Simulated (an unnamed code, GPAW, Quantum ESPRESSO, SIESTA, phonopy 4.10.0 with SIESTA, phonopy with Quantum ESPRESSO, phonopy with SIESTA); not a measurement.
# Sr3Hf (Pm-3m): zone-centre modes from displaced atoms, part 2 of 2

Aim: the zone-centre modes of Sr3Hf (Pm-3m) from the forces on displaced atoms, in more than one program.

Quantum ESPRESSO 7.5; DFT LDA, plane waves, GBRV ultrasoft pseudopotentials (first level; the others are named where they enter).

So far, highest optical zone-centre mode (no LO-TO term) (cm⁻¹): step 5 (from forces to phonons, Quantum ESPRESSO LDA (own cell)) 134; step 8 (from forces to phonons, SIESTA LDA DZP (own cell)) 144.

The structure was built from a prototype and need not be the compound's stable phase.

## 11. Displaced cells, SIESTA LDA DZP

This step: DFT LDA, numerical atomic orbitals (DZP), PseudoDojo norm-conserving pseudopotentials converted to PSML (SIESTA 5.4.2).

File forces.py:

```python
import os
import numpy as np
from ase.io import read, write
from ase.units import Rydberg
from ase.calculators.siesta import Siesta
from ase.calculators.siesta.parameters import Species
from glob import glob

def calculator(label):
    return Siesta(label='siesta', directory=label, command='mpirun -n 4 siesta < PREFIX.fdf > PREFIX.out', xc='PW92', basis_set='DZP',
                  energy_shift=0.005 * Rydberg, mesh_cutoff=800 * Rydberg, spin='non-polarized', pseudo_path=os.path.abspath('pseudo'), symlink_pseudos=True,
                  species=[Species(symbol=e, basis_set='DZP', pseudopotential=e + '.psml') for e in ['Hf', 'Sr']],
                  fdf_arguments={'kgrid.MonkhorstPack': ['8 0 0 0.0', '0 8 0 0.0', '0 0 8 0.0'], 'SCF.DM.Tolerance': 1e-6, 'MaxSCFIterations': 200, 'SCF.MustConverge': True,
                                 'ElectronicTemperature': '0.1 eV', 'SCF.Mixer.Weight': 0.2, 'SCF.Mixer.History': 8, 'Diag.ParallelOverK': True,
                                 'Grid.CellSampling': ['0.5 0.5 0.0', '0.5 0.0 0.5', '0.0 0.5 0.5']})

forces = []
for name in sorted(glob('POSCAR-*')):
    atoms = read(name, format='vasp')
    atoms.calc = calculator(name.replace('POSCAR', 'disp'))
    forces.append(atoms.get_forces())
    print(name, 'energy', round(atoms.get_potential_energy(), 6), 'eV  largest force', round(float(abs(forces[-1]).max()), 5), 'eV/A', flush=True)
np.save('forces.npy', np.array(forces))
```

File POSCAR:

```
Hf Sr
 1.0000000000000000
     5.2448488000000024    0.0000000000000000    0.0000000000000000
     0.0000000000000000    5.2448488000000024    0.0000000000000000
     0.0000000000000000    0.0000000000000000    5.2448488000000024
 Hf  Sr 
   1   3
Direct
  0.0000000000000000  0.0000000000000000  0.0000000000000000
  0.0000000000000000  0.4999999999999999  0.4999999999999999
  0.4999999999999999  0.0000000000000000  0.4999999999999999
  0.4999999999999999  0.4999999999999999  0.0000000000000000
```

File displace.py:

```python
import phonopy
from phonopy.interface.calculator import read_crystal_structure, write_supercells_with_displacements

cell, info = read_crystal_structure('POSCAR', interface_mode='vasp')
ph = phonopy.Phonopy(cell, supercell_matrix=[1, 1, 1], primitive_matrix='P')
ph.generate_displacements(distance=0.02)
write_supercells_with_displacements('vasp', ph.supercell, ph.supercells_with_displacements)
ph.save('phonopy_disp.yaml')
print(len(ph.supercells_with_displacements), 'displaced supercells of', len(ph.supercell), 'atoms')
```

Command:

```console
$ python displace.py
$ python forces.py
```

Numbers from this step:

```yaml
net_force_left_over_by_displaced_cell: 1.00e-5, 1.00e-5 eV/Å
```

The largest force components lie between 0.089 and 0.097 eV/Å.

## 12. Force constants by phonopy, SIESTA LDA DZP

File phonons.py:

```python
import numpy as np
import phonopy

ph = phonopy.load('phonopy_disp.yaml', produce_fc=False, is_nac=False)
f = np.load('forces.npy')
ph.forces = f - f.mean(axis=1, keepdims=True)
ph.produce_force_constants()
ph.symmetrize_force_constants()
ph.run_qpoints([[0, 0, 0]])
print('THz', np.round(ph.qpoints.frequencies[0], 3))
ph.set_irreps([0, 0, 0], degeneracy_tolerance=0.05)
ph.show_irreps()
```

Command:

```console
$ python phonons.py
```

Numbers from this step:

```yaml
highest_optical_zone_centre_mode_no_lo_to_term: 180.1 cm⁻¹
lowest_optical_zone_centre_mode: 106.1 cm⁻¹
```

No LO-TO term; unit eigenvectors of the mass-weighted matrix. The modes at Γ (shares of kinetic energy by element, %):

| mode | frequency (cm⁻¹) | symmetry | Hf % | Sr % |
| --- | --- | --- | --- | --- |
| 1 | 0.0 | T1u | 40 | 60 |
| 2 | 0.0 | T1u | 40 | 60 |
| 3 | 0.0 | T1u | 40 | 60 |
| 4 | 106.1 | T1u | 56 | 44 |
| 5 | 106.1 | T1u | 56 | 44 |
| 6 | 106.1 | T1u | 56 | 44 |
| 7 | 111.0 | T2u | 0 | 100 |
| 8 | 111.0 | T2u | 0 | 100 |
| 9 | 111.0 | T2u | 0 | 100 |
| 10 | 180.1 | T1u | 3 | 97 |
| 11 | 180.1 | T1u | 3 | 97 |
| 12 | 180.1 | T1u | 3 | 97 |

The highest optical mode goes from 134 cm⁻¹ in the first level to 180 cm⁻¹ in the same cell.

## 13. The two compared: Quantum ESPRESSO LDA GBRV ultrasoft 40 (own cell) and SIESTA LDA DZP

The SIESTA run has an energy shift of 0.005 Ry.

Worked out from the results:

| Item | Value |
| --- | --- |
| root-mean-square difference | 32.31 cm⁻¹ |
| largest difference | 45.6 cm⁻¹ |

Optical modes, paired by symmetry label. Frequencies side by side, by row:

| q (reciprocal lattice) | mode | Quantum ESPRESSO LDA GBRV ultrasoft 40 (own cell) (cm⁻¹) | SIESTA LDA DZP (cm⁻¹) |
| --- | --- | --- | --- |
| 0 0 0 | 4 | 80.15 | 106.1 |
| 0 0 0 | 5 | 80.15 | 106.1 |
| 0 0 0 | 6 | 80.15 | 106.1 |
| 0 0 0 | 7 | 91.62 | 111 |
| 0 0 0 | 8 | 91.62 | 111 |
| 0 0 0 | 9 | 91.62 | 111 |
| 0 0 0 | 10 | 134.5 | 180.1 |
| 0 0 0 | 11 | 134.5 | 180.1 |
| 0 0 0 | 12 | 134.5 | 180.1 |

The largest difference on the solved modes is 45.6 cm⁻¹, 34 % of the first level's highest frequency, on a mode that goes from 134 to 180 cm⁻¹. With one functional a miss of this size is no scatter between programs: it points to the atomic-orbital basis or the pseudopotentials of the second run.

## 14. All levels side by side

Results are set side by side.

Optical modes at the zone centre, no LO-TO term. Levels:

| level | volume (Å³/atom) | highest (cm⁻¹) | median (cm⁻¹) | lowest optical (cm⁻¹) | imaginary modes |
| --- | --- | --- | --- | --- | --- |
| Quantum ESPRESSO LDA GBRV ultrasoft 40 (own cell) | 36.07 | 134.5 | 91.6 | 80.2 | 0 |
| SIESTA LDA DZP (own cell) | 47.13 | 144.3 | 86.3 | 60.7 | 0 |
| SIESTA LDA DZP | 36.07 | 180.1 | 111 | 106.1 | 0 |

The highest mode spans 134.5 to 180.1 cm⁻¹ over the rows.

## 15. What came out

```json
{"space group after relaxation": "Pm-3m", "highest and lowest optical mode, Quantum ESPRESSO LDA GBRV ultrasoft 40 (own cell)": "134 and 80 cm⁻¹", "highest and lowest optical mode, SIESTA LDA DZP (own cell)": "144 and 61 cm⁻¹", "highest and lowest optical mode, SIESTA LDA DZP": "180 and 106 cm⁻¹", "highest optical zone-centre mode (no LO-TO term) (first level)": "134.5 cm⁻¹"}
```

What this shows: With Quantum ESPRESSO LDA the optical modes of Sr3Hf at the zone centre run from 80 to 134 cm⁻¹, so it is stable at Γ. In the first level's cell, SIESTA LDA DZP misses Quantum ESPRESSO LDA GBRV ultrasoft 40 by 24 % of its highest frequency (root mean square). Each in its own relaxed cell, SIESTA LDA DZP misses Quantum ESPRESSO LDA GBRV ultrasoft 40 by 9.6 % of its highest frequency (root mean square). No phonons were obtained from GPAW LDA dzp. No row of the table has an imaginary mode at the zone centre; other wavevectors were not solved. These are harmonic frequencies at zero temperature: anharmonic shifts and linewidths and thermal expansion are left out. Spin-orbit coupling is left out, which can matter for the heavy elements here. In a metal the frequencies hang on the k mesh and the smearing, most of all near Kohn anomalies. The unnamed code's run uses PAW files made for PBE under another functional. The structure is a hypothetical one, built on a prototype. The electrons are smeared by 0.1 eV in the forces, which acts like an electron temperature; in a metal or semimetal, modes can move by several per cent with it and with the k mesh.

[Host names and launcher messages were left out of these logs when they were recorded.]

[Logs are printed without paths, hosts, clocks, repeated set-up lines and the standing remarks that a program may print on its own settings, such as how far it seeks lower states.]

[Hosts, paths, dates, database ids (printed as entryN), source tags and the programs' standing remarks are cut or masked in the printed files.]
